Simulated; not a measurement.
# WS2/WSe2 (heterobilayer): band gap by G0W0 on PBE

Aim: the quasiparticle gap of WS2/WSe2 (heterobilayer), starting from PBE.

Program: an electronic-structure code. Level of theory: PBE, then G0W0 on it, plane waves, PAW. Results are calculated unless marked as measured.

Most raw output is cut from this account.

In doubt: masses and optical values from hybrid runs of this build are listed as unsure (in some of the runs), which bears on the screening that GW takes from such a start.

## (1) Starting point

The cell holds 6 atoms: 2 W, 2 S and 2 Se. Its edges and angles: a = 3.252 Å, b = 3.252 Å, c = 46.300 Å, α = 90.0°, β = 90.0°, γ = 120.0°. Regions: layer 1 (WS2), 3 atoms (1 W and 2 S); layer 2 (WSe2), 3 atoms (1 W and 2 Se). Vacuum lies along c.

The start is a generated structure, not a measured one. At the settings of the band run the largest force is still 0.13 eV/Å. Spin-orbit coupling is left out unless a step names it. The default PAW set here is soft_2. Its files were made with PBE. The Coulomb interaction is cut off across the vacuum.

## (2) Relaxing the structure

The structure is relaxed first.

This step: DFT, PBE-D3(BJ), plane waves, PAW.

Contents of input.yaml:

```yaml
crystal:
  lattice:
    - [3.2525, 0.0, 0.0]
    - [-1.62625, 2.8167476258, 0.0]
    - [0.0, 0.0, 46.3]
  atoms:
    - { symbol: W, position: [0.3333333333, 0.6666666667, 0.4309935205] }
    - { symbol: S, position: [0.6666666667, 0.3333333333, 0.4649028078] }
    - { symbol: S, position: [0.6666666667, 0.3333333333, 0.3970842333] }
    - { symbol: W, position: [0.6666666667, 0.3333333333, 0.5668466523] }
    - { symbol: Se, position: [0.3333333333, 0.6666666667, 0.6029157667] }
    - { symbol: Se, position: [0.3333333333, 0.6666666667, 0.5307775378] }
  periodic: [true, true, false]
kpoints:
  mp_grid: { grid: [9, 9, 1] }
hamiltonian:
  xc: pbe
  dispersion: d3bj
scf:
  occupations: { method: fermi_dirac, width: 0.02 }
relax:
  f_tol: 0.01
  max_steps: 100
  cell: {}
```

On the command line:

```bash
dft run input.yaml --threads 3 --pin off --max-ram 92160MiB --backend cuda --events-out ev --progress --plain --runs-dir out --devices 1 --max-vram 13GiB  # rebuilt from the run's record
```

Elapsed: 20 s, on 1 × NVIDIA H100 80GB HBM3 (shared by 6 runs) with 3 threads of AMD EPYC 7R13 (Zen 3), shared host; peak memory 1.1 GiB; 32 s of CPU time.

Relaxation path:

| step | energy less that of the first step (eV) | largest force component (eV/Å) | volume (Å³) |
| --- | --- | --- | --- |
| 1 | 0.0000 | 0.4997 | 424.18 |
| 2 | 0.0131 | 0.8036 | 406.69 |
| 3 | -0.0446 | 0.1440 | 414.58 |
| 4 | -0.0492 | 0.0673 | 415.08 |
| 5 | -0.0500 | 0.0087 | 414.86 |
| 6 | -0.0500 | 0.0014 | 414.95 |
| 7* | -0.0496 | 0.0015 | 414.95 |

Relaxation steps marked * repeat the geometry before them on a plane-wave basis chosen anew for their cell, so energy and pressure can jump there. Relaxation step 2 was tried and not accepted.

The run keeps the 6 symmetry operations that it works with, so distortions that break them were not tested.

| cell as run | before | after | change |
| --- | --- | --- | --- |
| a (Å) | 3.252 | 3.217 | -1.1 % |
| b (Å) | 3.252 | 3.217 | -1.1 % |

The atoms that moved most (Å, along periodic axes as changes of fractional coordinates times the final cell, across vacuum about the mean position):

| atom | dx | dy | dz | length |
| --- | --- | --- | --- | --- |
| Se6 | 0.000 | 0.000 | -0.063 | 0.063 |
| S3 | 0.000 | 0.000 | 0.038 | 0.038 |
| W1 | 0.000 | 0.000 | 0.024 | 0.024 |
| W4 | 0.000 | 0.000 | -0.023 | 0.023 |
| Se5 | 0.000 | 0.000 | 0.017 | 0.017 |
| S2 | 0.000 | 0.000 | 0.008 | 0.008 |

Final coordinates:

```xyz
6
Lattice="3.2169 0.0000 0.0000 -1.6085 2.7859 0.0000 0.0000 0.0000 46.3000" Properties=species:S:1:pos:R:3
W     0.0000    1.8573   19.9786
S     1.6085    0.9286   21.5327
S     1.6085    0.9286   18.4233
W     1.6085    0.9286   26.2215
Se    0.0000    1.8573   27.9316
Se    0.0000    1.8573   24.5123
```

The program's warnings for this run: band table not solved further.

## (3) Bands along the symmetry lines

Levels along a band path and on the mesh show where this functional puts the band edges.

This step: DFT, PBE, plane waves, PAW.

The cell differs from the one that the last finished run ended in (c 46.300 → 42.200 Å).

Contents of input.yaml:

```yaml
crystal:
  lattice:
    - [3.2169147064, 0.0, 0.0]
    - [-1.6084573532, 2.7859298575, 0.0]
    - [0.0, 0.0, 42.2]
  atoms:
    - { symbol: W, position: [0.3333333333, 0.6666666667, 0.4241976863] }
    - { symbol: S, position: [0.6666666667, 0.3333333333, 0.4610237451] }
    - { symbol: S, position: [0.6666666667, 0.3333333333, 0.3873417235] }
    - { symbol: W, position: [0.6666666667, 0.3333333333, 0.5721340865] }
    - { symbol: Se, position: [0.3333333333, 0.6666666667, 0.6126582765] }
    - { symbol: Se, position: [0.3333333333, 0.6666666667, 0.5316312001] }
  periodic: [true, true, false]
kpoints:
  mp_grid: { grid: [9, 9, 1] }
  band_path:
    path:
      - [0, 0, 0]
      - [0.5, 0, 0]
      - [0.3333333333333, 0.3333333333333, 0]
      - [0, 0, 0]
    npoints: 10
hamiltonian:
  xc: pbe
scf:
  occupations: { method: fermi_dirac, width: 0.02 }
  n_extra_bands: 6
output:
  eigenvalues: true
  forces: true
  stress: true
  write_density: true
  write_potential: true
  elf: true
  volumetric_format: npy
```

It took 9.9 s on 1 × NVIDIA H100 80GB HBM3 (shared by 6 runs) with 3 threads; peak memory 1.1 GiB; 8.9 s of CPU time.

Numbers from this step:

- filled bands: 36
- gap: 0.9785 eV
- valence top at: K
- conduction bottom at: K
- least direct gap: 0.9785 eV
- cell height: 42.2 Å
- thickness between outer atoms: 9.508 Å
- ionisation potential (top face): 4.992 eV
- electron affinity (top face): 4.014 eV

Over mesh and path the gap is 0.978 eV, direct, at k = (0.333, 0.333, 0.000). The program's warnings for this run: xc potential rough in thin density.

Electronic bands along the path, in eV, zero at the top of the highest nominally filled band:

| point | band 33 | band 34 | band 35 | band 36 | band 37 | band 38 | band 39 | band 40 |
| --- | --- | --- | --- | --- | --- | --- | --- | --- |
| Γ | -0.96 | -0.96 | -0.81 | -0.07 | 2.11 | 2.11 | 2.31 | 2.31 |
| halfway | -1.75 | -1.46 | -1.31 | -1.08 | 1.59 | 1.80 | 2.03 | 2.46 |
| M | -2.07 | -1.58 | -1.09 | -0.67 | 2.02 | 2.48 | 2.78 | 2.92 |
| halfway | -2.68 | -2.34 | -1.14 | -0.36 | 1.70 | 2.45 | 2.72 | 2.93 |
| K | -2.87 | -2.53 | -0.71 | 0.00 | 0.98 | 1.98 | 2.31 | 3.00 |
| halfway | -1.91 | -1.52 | -1.36 | -0.77 | 1.24 | 1.70 | 2.08 | 2.28 |
| Γ | -0.96 | -0.96 | -0.81 | -0.07 | 2.11 | 2.11 | 2.31 | 2.31 |

Electrostatic potential energy in the ca plane at fractional y = 0.333, with atoms of S and W within 0.2 Å of it. With pseudopotentials it is smooth inside the atoms' cores, unlike the true potential.

Ten even steps from '0' (-48 eV) to '9' (0 eV), each cell a mean:
```
99999999999999999985457878864478999998874224
99999999999999999851115888721127999999840000
99999999999999999831313888612216999999830000
99999999999999999851115888731137999999850001
99999999999999999986567777875579999988875335
99999999999999999999888656788899999877788778
99999999999999999999987645789999999866788888
99999999999999999999888766788899999877888778
```
Columns run along c (16.0 Å, from fractional 0.22 to 0.60 of the cell; values clipped at the 3rd and 97th percentile), rows up along a (3.2 Å). Atoms in or near the plane, at fractional coordinates: S at (0.46, 0.67), S at (0.39, 0.67), W at (0.57, 0.67).

ELF in the ca plane at fractional y = 0.333, with atoms of S and W within 0.2 Å of it. It is the smooth field of the valence electrons, not physical close to the nuclei.

Ten even steps from '0' (0.00) to '9' (0.94), each cell a mean:
```
00002478888852237888861024554245424554310000
00014799954763247647993001232565642321000000
00025899820563247305994000122651562210000000
00014799965763247657983001332466642332100000
00001468888752236888851134554244324555421000
00000012445422322454310367776422246777653100
00000000112113321221000477776533356777764100
00000023455422223555310267776422246777652100
```
Columns run along c (16.0 Å, from fractional 0.31 to 0.69 of the cell), rows up along a (3.2 Å). Atoms in or near the plane, at fractional coordinates: S at (0.46, 0.67), S at (0.39, 0.67), W at (0.57, 0.67).

## (4) One-shot GW

G0W0 replaces the xc potential by a self-energy built once from the orbitals of the start. Levels are corrected in the window of bands that the input names, at points of the mesh.

This step: G0W0 on PBE, plane waves, PAW.

input.yaml, the sections that differ from step 3:

```yaml
kpoints:
  mp_grid: { grid: [9, 9, 1] }
scf:
  occupations: { method: fixed }
  convergence: { dr2_threshold: 1.0e-10 }
gw:
  n_empty_bands: 733
  ecut_chi: 90.0
  qp_bands: [v2, c2]
  qp_kpoints: band_edges
  screening: { model: contour_deformation }
# crystal, hamiltonian: as in step 3
# output: removed
```

The job ended after 1.8 min (1 × NVIDIA H100 80GB HBM3 (shared by 6 runs) with 3 threads; peak memory 3.7 GiB; 2.8 min of CPU time).

This step gave:

* bands summed: 769
* plane waves in the screening matrix: 791
* q-points in the mesh: 81
* G0W0 gap over the corrected points: 1.646 eV
* k of the valence top: 0.3333, 0.3333, 0
* k of the conduction bottom: 0.3333, 0.3333, 0
* starting gap on the mesh: 0.9784 eV
* Z at the valence top: 0.7454
* Z at the conduction bottom: 0.7422
* least direct G0W0 gap over the corrected points: 1.646 eV

Over 9 of 12 irreducible mesh points the G0W0 gap is 1.646 eV, direct, at k = (0.333, 0.333, 0.000). The PBE gap of this run on the mesh is 0.978 eV. The two states that bound the G0W0 gap lie that far apart at the start, so the correction of the gap is 1.646 − 0.978 = +0.668 eV. The program's warnings for this run: eigensolver not converged.

Labels follow the order of the start: v1 is the top filled band, c1 the lowest empty one; levels that stay degenerate share a row, the window can cut a multiplet, doubted levels are not marked in this list, bands outside the window were not corrected, and the list may be a part of the corrected levels. The levels before and after the correction (eV, zero at the valence-band top of each column):

|  | conduction bottom | valence top |
| --- | --- | --- |
| Kohn-Sham | 0.98 | 0.00 |
| G0W0 | 1.65 | 0.00 |

|  | level | occupation | energy (eV) |
| --- | --- | --- | --- |
| Kohn-Sham | (0.333 0.333 0) v2 | 2 | -0.714 |
| Kohn-Sham | (0.333 0.333 0) v1 | 2 | 0.000 |
| Kohn-Sham | (0.333 0.333 0) c1 | 0 | 0.978 |
| Kohn-Sham | (0.333 0.333 0) c2 | 0 | 1.979 |
| G0W0 | (0.333 0.333 0) v2 | 2 | -0.680 |
| G0W0 | (0.333 0.333 0) v1 | 2 | 0.000 |
| G0W0 | (0.333 0.333 0) c1 | 0 | 1.646 |
| G0W0 | (0.333 0.333 0) c2 | 0 | 2.620 |

The parts of the quasiparticle energy for the two states that bound the G0W0 gap, in eV on the run's own scale (QP = start + Σx + Σc − Vxc, with Σc at the quasiparticle energy):

| edge | k | band | start | Σx | Σc | Vxc | Z | QP |
| --- | --- | --- | --- | --- | --- | --- | --- | --- |
| valence top | (0.333, 0.333, 0.000) | 36 | −5.040 | −18.356 | 0.444 | −17.686 | 0.745 | −5.266 |
| conduction bottom | (0.333, 0.333, 0.000) | 37 | −4.061 | −15.787 | −3.491 | −19.719 | 0.742 | −3.620 |

## (5) Spin-orbit coupling in PBE

This run has two-component orbitals with spin-orbit coupling.

This step: DFT, PBE with spin-orbit coupling, plane waves, PAW.

input.yaml, the sections that differ from step 4:

```yaml
kpoints:
  mp_grid: { grid: [9, 9, 1] }
  band_path:
    path: [[0.0, 0.0, 0.0], [0.5, 0.0, 0.0], [0.3333333333, 0.3333333333, 0.0]]
    npoints: 1
scf:
  occupations: { method: fermi_dirac, width: 0.02 }
  n_extra_bands: 12
magnetization:
  noncollinear: true
  spin_orbit: true
output:
  eigenvalues: true
  forces: true
  stress: true
  write_density: true
  write_potential: true
  elf: true
  volumetric_format: npy
# crystal, hamiltonian: as in step 4
# gw: removed
```

The job ended after 13 s (1 × NVIDIA H100 80GB HBM3 (shared by 6 runs) with 3 threads; peak memory 1.4 GiB; 16 s of CPU time).

Numbers from this step:

```
gap                             : 0.7348 eV
valence top at                  : K
conduction bottom at            : K
least direct gap                : 0.7348 eV
cell height                     : 42.2 Å
thickness between outer atoms   : 9.508 Å
ionisation potential (top face) : 4.770 eV
electron affinity (top face)    : 4.035 eV
```

Over mesh and listed points the gap is 0.735 eV, direct, at k = (0.333, 0.333, 0.000). PBE+SOC against PBE: 0.735 − 0.978 = −0.243 eV, with the same mesh, set of files (read in its fully relativistic form for the spin-orbit run) and cutoff, and both edges at the same k points. The spin-orbit run sees mesh and listed points alone, so its gap is an upper bound: the coupling can move an edge off these points, the more so as this crystal has no centre of inversion, and the change over the zone, its sign included where it is small, is not known. The program's warnings for this run: xc potential rough in thin density.

## (6) The runs together

Each gap is the least one over the points named; times are wall times on shared hosts, not benchmarks. A G0W0 time includes the run's own self-consistent start. Runs with listed points see these and the mesh alone, so an edge that moves elsewhere is missed. Rows marked * are further runs, not shown as steps, whose inputs differ from the G0W0 step on the same start in the columns given; solver thresholds can differ too.

| level | mesh | files, cutoff | bands summed, screening | points | gap (eV) | valence top | conduction bottom | least direct gap (eV) | time |
| --- | --- | --- | --- | --- | --- | --- | --- | --- | --- |
| PBE | 9×9×1 | soft_2 PAW, 420 eV | - | mesh and path | 0.978 | (0.333, 0.333, 0.000) | (0.333, 0.333, 0.000) | 0.978 | 9.9 s |
| PBE+SOC | 9×9×1 | soft_2 PAW, 420 eV | - | mesh and listed points | 0.735 | (0.333, 0.333, 0.000) | (0.333, 0.333, 0.000) | 0.735 | 13 s |
| G0W0@PBE* | 9×9×1 | soft_2 PAW, 420 eV | 339, 50 eV | 9 of 12 irreducible mesh points | 1.662 | (0.333, 0.333, 0.000) | (0.333, 0.333, 0.000) | 1.662 | 38 s |
| G0W0@PBE | 9×9×1 | soft_2 PAW, 420 eV | 769, 90 eV | 9 of 12 irreducible mesh points | 1.646 | (0.333, 0.333, 0.000) | (0.333, 0.333, 0.000) | 1.646 | 1.8 min |

## (7) Summary of results

```json
{
  "PBE gap over mesh and path": "0.978 eV, direct, at k = (0.333, 0.333, 0.000)",
  "G0W0@PBE gap over 9 of 12 irreducible mesh points": "1.646 eV, direct, at k = (0.333, 0.333, 0.000)",
  "PBE+SOC gap over mesh and listed points": "0.735 eV",
  "GW settings": "9×9×1 mesh, 733 empty bands, screening to 90 eV",
  "known limits": "finite bands, screening cutoff and k mesh; no spin-orbit coupling in G0W0"
}
```

What this shows: Over 9 of 12 irreducible mesh points the G0W0 gap is 1.646 eV, direct, at k = (0.333, 0.333, 0.000). The PBE gap of this run on the mesh is 0.978 eV. The two states that bound the G0W0 gap lie that far apart at the start, so the correction of the gap is 1.646 − 0.978 = +0.668 eV. The valence state moves by −5.266 − (−5.040) = −0.226 eV and the conduction state by −3.620 − (−4.061) = +0.441 eV, on the run's own scale; with 339 bands the edge states move by +0.055 and +0.739 eV, so the split between the edges depends on the bands and cutoff. Both edges that PBE shows over mesh and path lie at k points where levels were corrected. Levels at other points were not corrected, so a lower G0W0 gap elsewhere in the zone is not ruled out. From 339 bands and 50 eV to 769 bands and 90 eV the gap moves by 1.646 − 1.662 = −0.016 eV; bands and screening cutoff rise together, so their parts are not told apart. Two runs can't test a law of convergence, so the limit is not known. G0W0 on other starts in this series, not shown as steps and not all at these settings: 1.790 eV on HSE06 (9×9×1, soft_2 PAW, 376 bands, 54 eV). PBE+SOC against PBE: 0.735 − 0.978 = −0.243 eV, with the same mesh, set of files (read in its fully relativistic form for the spin-orbit run) and cutoff, and both edges at the same k points. The spin-orbit run sees mesh and listed points alone, so its gap is an upper bound: the coupling can move an edge off these points, the more so as this crystal has no centre of inversion, and the change over the zone, its sign included where it is small, is not known. What spin-orbit coupling does to the G0W0 levels was not computed, so no sum with the G0W0 gap is formed. For the G0W0 step: the program's warnings for this run: eigensolver not converged. For the further run with 339 bands on the 9×9×1 mesh, the program warns: eigensolver not converged. The G0W0 runs are scalar-relativistic. No pair of G0W0 runs that differ in the mesh alone is shown (9×9×1 is a supercell whose nearest images lie 29 Å apart), so the error from the mesh is not known here. G0W0 is shown with one set of atomic data (soft_2 PAW), so the error from the files is not known here.

[Paths, hosts, dates, memory and timing lines, banners, echoed tables and standing remarks are left out of the program output.]

[Logs are printed without paths, hosts, clocks, repeated set-up lines and the standing remarks that a program may print on its own settings, such as how far it seeks lower states.]

[Runs of the session that timed out or met a known fault of the program may be left out.]

[Cells called generated may have been cut or substituted from an entry of the Crystallography Open Database or the Materials Project.]

[Hosts, paths, dates, database ids (printed as entryN), source tags and the programs' standing remarks are cut or masked in the printed files.]
